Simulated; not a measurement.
# CH2 on Al(100), bridge start, 2x2 cell: photoemission fingerprints

Aim: how the adsorbate changes the work function, the valence spectrum and the core levels in CH2 on Al(100), bridge start, 2x2 cell.

Calculated with an electronic-structure code; DFT, PBE, plane-wave PAW, default files, scalar-relativistic.

This is a report of a sequence of runs, with most program output left out.

## (1) Starting point

The cell holds 5 atoms: 5 Al. Cell: a = 2.857 Å, b = 2.857 Å, c = 23.080 Å, α = 90.0°, β = 90.0°, γ = 90.0°. It derives from Al. Vacuum lies along c.

As a file:

```cif
data_structure
_symmetry_space_group_name_H-M 'P 1'
_symmetry_Int_Tables_number 1
_cell_length_a 2.8567
_cell_length_b 2.8567
_cell_length_c 23.0800
_cell_angle_alpha 90.000
_cell_angle_beta 90.000
_cell_angle_gamma 90.000
_cell_volume 188.35
loop_
_atom_site_label
_atom_site_type_symbol
_atom_site_fract_x
_atom_site_fract_y
_atom_site_fract_z
_atom_site_occupancy
Al1 Al 0.00000 0.00000 0.67504 1
Al2 Al 0.50000 0.50000 0.58752 1
Al3 Al 0.00000 0.00000 0.50000 1
Al4 Al 0.50000 0.50000 0.41248 1
Al5 Al 0.00000 0.00000 0.32496 1
```

## (2) The clean face

The clean face is the reference for what the added atoms change.

Input file input.yaml:

```yaml
crystal:
  lattice:
    - [2.856711396, 0.0, 0.0]
    - [0.0, 2.856711396, 0.0]
    - [0.0, 0.0, 23.08]
  atoms:
    - { symbol: Al, position: [0.0, 0.0, 0.675043328] }
    - { symbol: Al, position: [0.5, 0.5, 0.587521664] }
    - { symbol: Al, position: [0.0, 0.0, 0.5] }
    - { symbol: Al, position: [0.5, 0.5, 0.412478336] }
    - { symbol: Al, position: [0.0, 0.0, 0.324956672] }
kpoints:
  mp_grid: { grid: [14, 14, 1] }
scf:
  occupations: { method: fermi_dirac, width: 0.05 }
  n_extra_bands: 12
hamiltonian:
  xc: pbe
  pseudopotentials: { kind: paw }
output:
  forces: true
  write_potential: true
  volumetric_format: []
  dos:
    projected: true
    de: 0.05
    e_range: [-30, 12]
    method: { smearing: { sigma: 0.1, scheme: gaussian } }
efield:
  axis: 3
  dipole_correction: true
relax:
  f_tol: 0.03
  max_steps: 50
  constraints: [{ sites: [2, 3, 4] }]
```

On the command line:

```console
$ dft run input.yaml --threads 4 --pin off --max-ram 12288MiB --backend cpu --events-out ev --progress --plain --runs-dir out
```

Run time: 3.7 s. Hardware: 4 threads of AMD EPYC 9R14 (Zen 4), shared host; peak memory 0.55 GiB; 14 s of CPU time.

Step by step:

```csv
step,energy less that of the first step (eV),largest force component (eV/Å)
1,0.0000,0.0774
2,-0.0022,0.0218
```

Forces are held to the 8 operations that the run works with; a distortion that breaks them can't arise in this run.

The atoms that moved most (Å):

```csv
atom,dx,dy,dz,length
Al1,0.000,0.000,0.063,0.063
Al2,0.000,0.000,0.029,0.029
```

This step gave:

- free energy: -2686.5655 eV
- energy at zero smearing: -2686.5530 eV
- smearing term TS: 0.02504 eV
- Fermi energy: 1.122 eV
- symmetry operations: 8
- zero of energy: Fermi level
- share of occupied states in no projected shell: 0.015 of the occupied states in the window
- DOS at the Fermi level: 3.269 states/eV/cell
- work function, upper face: 4.274 eV
- work function, lower face: 4.288 eV

The DOS has structure finer than the step of the table below, so its rows give means over 0.5 eV, whole bins alone (the curve runs from -12.5 to 4.92 eV). Peaks (eV: height): total -1.77: 3.60, 0.03: 3.45, 2.42: 3.85, 3.23: 3.21, 3.83: 3.32, 4.22: 4.66, 4.83: 4.39; Al 3p -1.77: 2.47, 0.03: 2.52, 2.42: 2.37, 3.02: 2.08, 3.83: 2.12, 4.22: 2.83, 4.83: 2.52; Al 3s -6.08: 0.817, -3.17: 0.902, -1.77: 1.06, 0.82: 1.02, 2.42: 1.07, 3.23: 0.856, 4.22: 0.879.

Table of DOS by E, zero at the Fermi level; means over each step; values in states/eV/cell:

```csv
E (eV),total,Al 3p,Al 3s
-11.5,0,0,0
-11.0,0.0287,0.00541,0.0233
-10.5,0.340,0.111,0.229
-10.0,0.417,0.203,0.213
-9.5,0.649,0.345,0.303
-9.0,0.735,0.436,0.297
-8.5,0.825,0.514,0.309
-8.0,0.919,0.573,0.344
-7.5,1.20,0.769,0.428
-7.0,0.997,0.656,0.338
-6.5,1.06,0.680,0.376
-6.0,1.66,1.07,0.576
-5.5,1.25,0.816,0.427
-5.0,1.69,1.08,0.589
-4.5,1.15,0.768,0.368
-4.0,1.84,1.14,0.679
-3.5,1.77,1.15,0.596
-3.0,1.81,1.20,0.589
-2.5,2.04,1.33,0.667
-2.0,2.20,1.56,0.591
-1.5,1.82,1.31,0.471
-1.0,2.30,1.60,0.632
-0.5,2.30,1.59,0.624
0.0,2.20,1.65,0.464
0.5,1.83,1.17,0.564
1.0,2.74,1.84,0.720
1.5,2.38,1.60,0.593
2.0,2.38,1.60,0.567
2.5,2.97,1.88,0.774
3.0,2.56,1.68,0.562
3.5,2.64,1.63,0.558
4.0,3.43,2.03,0.628
4.5,3.24,1.84,0.510
```

The planar mean, electrostatic potential oscillates, so the rows of the table below give means over windows of 2.02 Å about each position, cut where the curve ends. Its maxima inside the range that stand out by 2 % of the span (Å: eV): 8.5: -2.07, 10.5: -2.07, 12.5: -1.86, 14.6: -1.86. Its minima: 7.5: -5.87, 9.5: -6.07, 11.5: -6.08, 13.6: -6.05, 15.6: -5.87.

From the Fermi level. The planar mean, electrostatic potential by z; means over each step:

```csv
z (Å),"planar mean, electrostatic potential (eV)"
1.01,4.29
3.03,4.29
5.05,4.03
7.07,-3.08
9.09,-4.63
11.11,-4.64
13.13,-4.53
15.15,-4.38
17.17,2.00
19.19,4.26
21.21,4.27
```

Recipe: projected DOS times atomic cross section and asymmetry factor (linear light, 0° from the polarisation), occupied states only, Fermi edge at 20 K, a Lorentzian width of 0.05 eV growing by 0.03 eV per eV of binding energy, and a resolution of 0.45 eV. Each atom is damped by exp[−depth/(λ cos θ)], θ = 45° from the normal, λ from the universal curve. Curves are cut 10 eV under the photon energy, above any shell that the free atom's threshold puts out of reach, or at the lower edge of the window: 11.2 eV at 21.2 eV, 12.5 eV at 100 eV, 12.5 eV at 1486.7 eV and 12.5 eV at 8047.8 eV. Matrix elements of the solid and inelastic losses aren't modelled, nor non-dipole terms, which matter above 3 keV.

How the area divides among the shells (%):

```csv
shell,21.2 eV,100 eV,1486.7 eV,8047.8 eV
Al 3s,81.8,44.6,87.3,98.0
Al 3p,18.2,55.4,12.7,2.0
```

Cross sections used, in Mb an electron:

```csv
shell,21.2 eV,100 eV,1486.7 eV,8047.8 eV
Al 3s,0.15,0.053,3.5e-4,4.3e-6
Al 3p,0.070,0.040,4.0e-5,1.0e-7
```

At the Fermi level the DOS is 3.27 states/eV a cell, and on the broadened curves Al 3p holds 72 % of the total there.

## (3) Relaxing the atoms

System of this step: Al20H2C. The cell holds 23 atoms: 2 H, 1 C and 20 Al. Its edges and angles: a = 5.713 Å, b = 5.713 Å, c = 25.150 Å, α = 90.0°, β = 90.0°, γ = 90.0°. It derives from Al. How the cell was made: adsorbate; added: CH2; site: bridge; coverage 0.25 monolayer; cell: 2x2; on one face. Regions: ad, 3 atoms (2 H and 1 C); L1, 4 atoms (4 Al); L2, 4 atoms (4 Al); L3, 4 atoms (4 Al); rest, 8 atoms (8 Al). Vacuum lies along c.

Levels and vacuum steps follow bond lengths, so the atoms are relaxed first. 12 atoms are held to stand for the bulk. A dipole correction cancels the field between unlike faces.

Input file input.yaml:

```yaml
crystal:
  lattice:
    - [5.713422792, 0.0, 0.0]
    - [0.0, 5.713422792, 0.0]
    - [0.0, 0.0, 25.15]
  atoms:
    - { symbol: H, position: [0.408317398, 0.0, 0.701789264] }
    - { symbol: H, position: [0.094607199, 0.0, 0.701789264] }
    - { symbol: C, position: [0.250612216, 0.0, 0.677137177] }
    - { symbol: Al, position: [0.0, 0.0, 0.619483101] }
    - { symbol: Al, position: [0.5, 0.0, 0.619483101] }
    - { symbol: Al, position: [0.0, 0.5, 0.619483101] }
    - { symbol: Al, position: [0.5, 0.5, 0.619483101] }
    - { symbol: Al, position: [0.25, 0.25, 0.53916501] }
    - { symbol: Al, position: [0.75, 0.25, 0.53916501] }
    - { symbol: Al, position: [0.25, 0.75, 0.53916501] }
    - { symbol: Al, position: [0.75, 0.75, 0.53916501] }
    - { symbol: Al, position: [0.0, 0.0, 0.458846918] }
    - { symbol: Al, position: [0.5, 0.0, 0.458846918] }
    - { symbol: Al, position: [0.0, 0.5, 0.458846918] }
    - { symbol: Al, position: [0.5, 0.5, 0.458846918] }
    - { symbol: Al, position: [0.25, 0.25, 0.378528827] }
    - { symbol: Al, position: [0.75, 0.25, 0.378528827] }
    - { symbol: Al, position: [0.25, 0.75, 0.378528827] }
    - { symbol: Al, position: [0.75, 0.75, 0.378528827] }
    - { symbol: Al, position: [0.0, 0.0, 0.298210736] }
    - { symbol: Al, position: [0.5, 0.0, 0.298210736] }
    - { symbol: Al, position: [0.0, 0.5, 0.298210736] }
    - { symbol: Al, position: [0.5, 0.5, 0.298210736] }
kpoints:
  mp_grid: { grid: [6, 6, 1] }
scf:
  occupations: { method: fermi_dirac, width: 0.05 }
  n_extra_bands: 17
hamiltonian:
  xc: pbe
  pseudopotentials: { kind: paw }
output:
  forces: true
  write_potential: true
  volumetric_format: []
efield:
  axis: 3
  dipole_correction: true
relax:
  f_tol: 0.03
  max_steps: 45
  constraints: [{ sites: [11, 12, 13, 14, 15, 16, 17, 18, 19, 20, 21, 22] }]
```

Elapsed: 33 s, on 4 threads; peak memory 1.5 GiB.

Relaxation path:

```csv
step,energy less that of the first step (eV),largest force component (eV/Å)
1,0.0000,1.0547
2,-0.0653,0.5525
3,-0.0739,0.1807
4,-0.0752,0.0193
5,-0.0752,0.0195
```

Forces are held to the 2 operations that the run works with; a distortion that breaks them can't arise in this run.

The atoms that moved most (Å):

```csv
atom,dx,dy,dz,length
H2,0.034,0.000,0.130,0.135
H1,-0.033,0.000,0.127,0.131
Al4,0.046,0.000,0.041,0.061
C3,0.004,0.000,0.058,0.058
Al5,-0.036,0.000,0.038,0.052
Al6,-0.017,0.000,0.025,0.030
Al7,0.011,0.000,0.025,0.027
Al10,0.000,0.011,-0.014,0.018
```

This step gave:

```
free energy               : -11027.5433 eV
energy at zero smearing   : -11027.4979 eV
smearing term TS          : 0.09086 eV
Fermi energy              : 0.9645 eV
symmetry operations       : 2
work function, upper face : 3.812 eV
work function, lower face : 4.280 eV
```

The relaxation ends 3.3 meV an atom lower, with a largest force component of 0.019 eV/Å on the free atoms. For the work function, upper face, step 2 gave 4.27 eV; this run, with 23 atoms, gives 3.81 eV (-11 %).

## (4) Layer-resolved bands, DOS and potential

The main run: bands along the zone's path, each state's share in the top and middle regions, the DOS and the planar potential. The cell holds 4 small cells, so the bands are unfolded.

Input file input.yaml:

```yaml
crystal:
  lattice:
    - [5.713422792, 0.0, 0.0]
    - [0.0, 5.713422792, 0.0]
    - [0.0, 0.0, 25.15]
  atoms:
    - { symbol: H, position: [0.4025372107, 0.0, 0.7068470641] }
    - { symbol: H, position: [0.1006304986, 0.0, 0.7069778046] }
    - { symbol: C, position: [0.2513491569, 0.0, 0.6794571371] }
    - { symbol: Al, position: [0.0080066566, 0.0, 0.6210995526] }
    - { symbol: Al, position: [0.4937394542, 0.0, 0.6209938003] }
    - { symbol: Al, position: [-0.0030163204, 0.5, 0.6204672636] }
    - { symbol: Al, position: [0.501942789, 0.5, 0.6204786234] }
    - { symbol: Al, position: [0.2499596978, 0.2481439008, 0.5385968977] }
    - { symbol: Al, position: [0.7499914761, 0.2508327831, 0.5390058524] }
    - { symbol: Al, position: [0.2499596978, 0.7518560992, 0.5385968977] }
    - { symbol: Al, position: [0.7499914761, 0.7491672169, 0.5390058524] }
    - { symbol: Al, position: [0.0, 0.0, 0.458846918] }
    - { symbol: Al, position: [0.5, 0.0, 0.458846918] }
    - { symbol: Al, position: [0.0, 0.5, 0.458846918] }
    - { symbol: Al, position: [0.5, 0.5, 0.458846918] }
    - { symbol: Al, position: [0.25, 0.25, 0.378528827] }
    - { symbol: Al, position: [0.75, 0.25, 0.378528827] }
    - { symbol: Al, position: [0.25, 0.75, 0.378528827] }
    - { symbol: Al, position: [0.75, 0.75, 0.378528827] }
    - { symbol: Al, position: [0.0, 0.0, 0.298210736] }
    - { symbol: Al, position: [0.5, 0.0, 0.298210736] }
    - { symbol: Al, position: [0.0, 0.5, 0.298210736] }
    - { symbol: Al, position: [0.5, 0.5, 0.298210736] }
kpoints:
  mp_grid: { grid: [8, 8, 1] }
scf:
  occupations: { method: fermi_dirac, width: 0.05 }
  n_extra_bands: 23
hamiltonian:
  xc: pbe
  pseudopotentials: { kind: paw }
output:
  forces: true
  write_potential: true
  volumetric_format: []
  efg: { contact_densities: true }
  dos:
    projected:
      site_lists:
        adsorbate: [0, 1, 2]
        layer_1: [3, 4, 5, 6]
        layer_2: [7, 8, 9, 10]
        layer_3: [11, 12, 13, 14]
        other_layers: [15, 16, 17, 18, 19, 20, 21, 22]
    de: 0.05
    e_range: [-30, 12]
    method: { smearing: { sigma: 0.15, scheme: gaussian } }
  eigenstates:
    kpoints:
      - [0.0, 0.0, 0.0]
      - [-0.07142857, -0.07142857, 0.0]
      - [-0.14285714, -0.14285714, 0.0]
      - [-0.21428571, -0.21428571, 0.0]
      - [-0.28571429, -0.28571429, 0.0]
      - [-0.35714286, -0.35714286, 0.0]
      # [... 24 more points ...]
      - [0.0, -0.2, 0.0]
      - [0.0, -0.1, 0.0]
    e_range: [-8.0, 4.0]
    unfold:
      supercell_matrix: [[2, 0, 0], [0, 2, 0], [0, 0, 1]]
      layers:
        axis: 3
        edges: [0.139165, 0.420675, 0.420775, 0.579898, 0.579998, 0.866022]
efield:
  axis: 3
  dipole_correction: true
```

Run time: 54 s. Hardware: 4 threads; peak memory 2.4 GiB; 3.5 min of CPU time.

Numbers from this step:

| Quantity | Value |
| --- | --- |
| free energy | -11027.6207 eV |
| energy at zero smearing | -11027.5834 eV |
| smearing term TS | 0.07453 eV |
| Fermi energy | 0.9800 eV |
| share of occupied states in no projected shell | 0.0144 of the occupied states in the window |
| DOS at the Fermi level | 8.789 states/eV/cell |
| work function, lower face | 4.299 eV |

A(k,E), total over k along the path and E. Zero: Fermi level.

Ten even steps from '_' (0.05 eV⁻¹) to '@' (5.00 eV⁻¹), each cell a mean:
```
--++**==..__::==..++====--------++::..::..--..........__..++**--::##--
--::::--..::==..**==--::________..--::..::......____..::----==--**..--
..--::++++++..::--::::..__________....::::__..__------::....##**--::..
++==##++--..::==--==++::__________--::....____--........::::--==::==++
##++----..--++----......::::::::::::--::__..__::..........::__**++####
::====..==++----::::________________..____::::__....::--::__..::**::::
----==++==----==--__________________::::--....__----::____..__--%%++--
%%%%++::----==--....__________________::....::::________..__--::::++%%
==++--++==----::....________________..==..::..::__________--::....@@==
##++====::--::..__....__..________......--::....__..__::==::....++::##
**----::++..__..______..............____--..::__======--..____++..==**
==++==--....____....______....__________----........______..++..::--==
::::..::__..______....______________....__....==______..::++....==**::
__----______________........______....____--==......::==--__..++==..__
____..__::__....__________........________::..__++==--......++::::____
____--::__..__....______________________..__--==__......::++::++______
______..__..____..____________________....__..::....::++==::++________
______::::__::____::..________________..____::--++++==::====__________
________....__..____....__________....____..__::::::==**::____________
________::..__....______::::::::::..____....__..++++::________________
__________--::__....__________________......::::............__________
__________....::__::::______________..::....::::______________________
```
Columns: k along the path (Å⁻¹) from 0 to 3.75; rows upwards: E (eV) from -7.7 to 3.39.

A(k,E), top over k along the path and E. Zero: Fermi level.

Ten even steps from '0' (0.03 eV⁻¹) to '9' (1.04 eV⁻¹), each cell a mean:
```
46741136173758877524141212111464394
32232251633131111441321110244333713
13336612322101000123202044421136531
66864115243200001331201411112244266
97441272211133333233011311211303589
24214743210000000000032011243022722
33565224100000000012521043201213543
97733231211000000002213201011144259
55133422111000100113231310101421275
44442120012120011121332101135211624
53423111101222222200223055641017245
24211101210001110000221121000161232
11130211111000000011011400002611421
01210110011211000110014211254015110
00003021000011211000021065411141100
00131101100111000000111301102511000
00010201200000000001201311244121000
00012030021000000001003145421100000
00001212002200000221021111111000000
00001102200123332100221222110000000
22212232321111111112233455555443332
11111222143100001034224422111111111
```
Columns: k along the path (Å⁻¹) from 0 to 3.75; rows upwards: E (eV) from -7.7 to 3.39.

A(k,E), middle over k along the path and E. Zero: Fermi level.

Ten even steps from '0' (0.01 eV⁻¹) to '9' (2.44 eV⁻¹), each cell a mean:
```
23431012034220003001010000000543242
11121131432300001110110000011132401
02153301221100000111101022110074210
32542113335100000311100100011123133
43221232210011111121000100000107344
13413333130000000010011000121012411
22333232400000000031211021100002832
67313323100000000001101100000021246
34353231000000000004110100000210193
85331320000000000011211000012100318
42214100000000101000211022320003024
55431000000000000000320111000030125
32110100000000000001010200001311373
03200000000100000100033101132013510
00001010000000100000011033210132300
00310100000000000000003300111325000
00010100100000000000101111133260000
00031010010000000000001433315500000
00001101001100000110010122573000000
00002101100011111000100165300000000
00000310100000000000001200000000000
00000101011000000011000200000000000
```
Columns: k along the path (Å⁻¹) from 0 to 3.75; rows upwards: E (eV) from -7.7 to 3.39.

A(k,E), bottom over k along the path and E. Zero: Fermi level.

Values in eV⁻¹, 12 rows by 16 columns, each cell a mean:
```
0.79 0.83 0.40 0.61 0.80 0.52 0.34 0.48 0.37 0.45 0.31 0.19 0.36 0.97 0.93 0.84
0.57 1.02 0.66 0.65 0.78 0.18 0.04 0.18 0.51 0.30 0.32 0.64 0.56 0.60 1.07 0.53
1.19 0.72 0.75 0.71 0.45 0.35 0.39 0.40 0.45 0.24 0.35 0.33 0.40 0.43 0.88 1.22
0.92 0.91 0.93 0.70 0.14 0.04 0.04 0.04 0.32 0.44 0.46 0.54 0.36 0.20 0.83 0.98
1.20 0.81 0.76 0.52 0.21 0.06 0.04 0.04 0.30 0.48 0.44 0.13 0.19 0.54 0.36 1.20
1.09 0.72 0.46 0.26 0.25 0.28 0.24 0.30 0.27 0.56 0.34 0.62 0.67 0.33 0.52 1.00
0.75 0.46 0.25 0.16 0.25 0.19 0.19 0.17 0.26 0.46 0.42 0.23 0.18 0.51 0.59 0.82
0.23 0.31 0.22 0.15 0.17 0.28 0.27 0.30 0.19 0.26 0.52 0.58 0.61 0.50 0.79 0.19
0.05 0.37 0.21 0.23 0.12 0.12 0.17 0.12 0.09 0.24 0.57 0.31 0.47 0.85 0.46 0.02
0.01 0.24 0.27 0.19 0.27 0.10 0.07 0.09 0.25 0.17 0.42 0.88 0.83 0.54 0.04 0.01
0.01 0.07 0.35 0.25 0.13 0.33 0.36 0.34 0.18 0.23 0.33 0.70 0.48 0.05 0.01 0.01
0.01 0.01 0.27 0.30 0.27 0.05 0.04 0.04 0.19 0.24 0.38 0.04 0.03 0.01 0.01 0.01
```
Columns: k along the path (Å⁻¹) from 0 to 3.75; rows upwards: E (eV) from -7.7 to 3.39.

Peaks of A(k,E) at the labelled points: for each region the eleven nearest the zero at most, each over 6 % of that point's highest, less those above the energy where the solved bands run out; weight and spread sum the levels within three half widths or 0.3 eV, so near peaks share levels. Peaks of the spectral function, the first 40 of 128 rows:

```csv
point,weight on,E (eV),A (1/eV),weight near the peak,rms spread of levels (eV)
M,total,-2.62,6.354,1.952,0.008
M,total,-1.78,6.222,1.859,0.029
M,total,-1.3,6.614,2.265,0.07
M,total,-0.9,2.088,0.631,0.114
M,total,-0.54,4.818,2.697,0.115
M,total,-0.4,5.356,2.697,0.115
M,total,-0.04,3.805,1.669,0.132
M,total,0.92,3.17,1.178,0.128
M,total,1.38,7.134,2.913,0.1
M,total,2,1.09,0.314,0.077
M,total,2.8,3.22,1.274,0.105
M,top,-2.3,0.309,0.102,0.114
M,top,-1.78,1.24,0.383,0.039
M,top,-1.3,0.588,0.207,0.091
M,top,-1.12,0.497,0.377,0.188
M,top,-0.88,0.733,0.241,0.104
M,top,-0.4,1.415,0.651,0.106
M,top,-0.04,0.695,0.365,0.164
M,top,0.24,0.306,0.193,0.134
M,top,0.92,0.88,0.327,0.126
M,top,1.38,1.945,0.791,0.098
M,top,2,0.307,0.087,0.076
M,middle,-2.62,3.759,1.171,0.008
M,middle,-1.78,2.077,0.59,0.024
M,middle,-1.3,3.763,1.28,0.06
M,middle,-0.54,1.808,0.992,0.116
M,middle,-0.4,1.923,0.992,0.116
M,middle,-0.04,1.238,0.558,0.128
M,middle,0.92,1.035,0.377,0.126
M,middle,1.38,2.332,0.935,0.096
M,middle,2,0.305,0.084,0.078
M,middle,2.8,0.94,0.386,0.108
M,middle,3.02,0.727,0.527,0.195
M,bottom,-2.62,2.225,0.683,0.008
M,bottom,-1.78,2.902,0.885,0.027
M,bottom,-1.32,2.26,0.777,0.076
M,bottom,-0.9,0.671,0.204,0.109
M,bottom,-0.54,2.018,1.053,0.117
M,bottom,-0.4,2.014,1.053,0.117
M,bottom,-0.04,1.869,0.745,0.115
```

(Part 1 of 2 ends here.)

[Logs are printed without paths, hosts, clocks, repeated set-up lines and the standing remarks that a program may print on its own settings, such as how far it seeks lower states.]

[Hosts, paths, dates, database ids (printed as entryN), source tags and the programs' standing remarks are cut or masked in the printed files.]

[Maps of the electrostatic potential energy from the program leave out the sawtooth potential of an applied field or a dipole correction, so their vacuum need not be flat; work functions include it.]
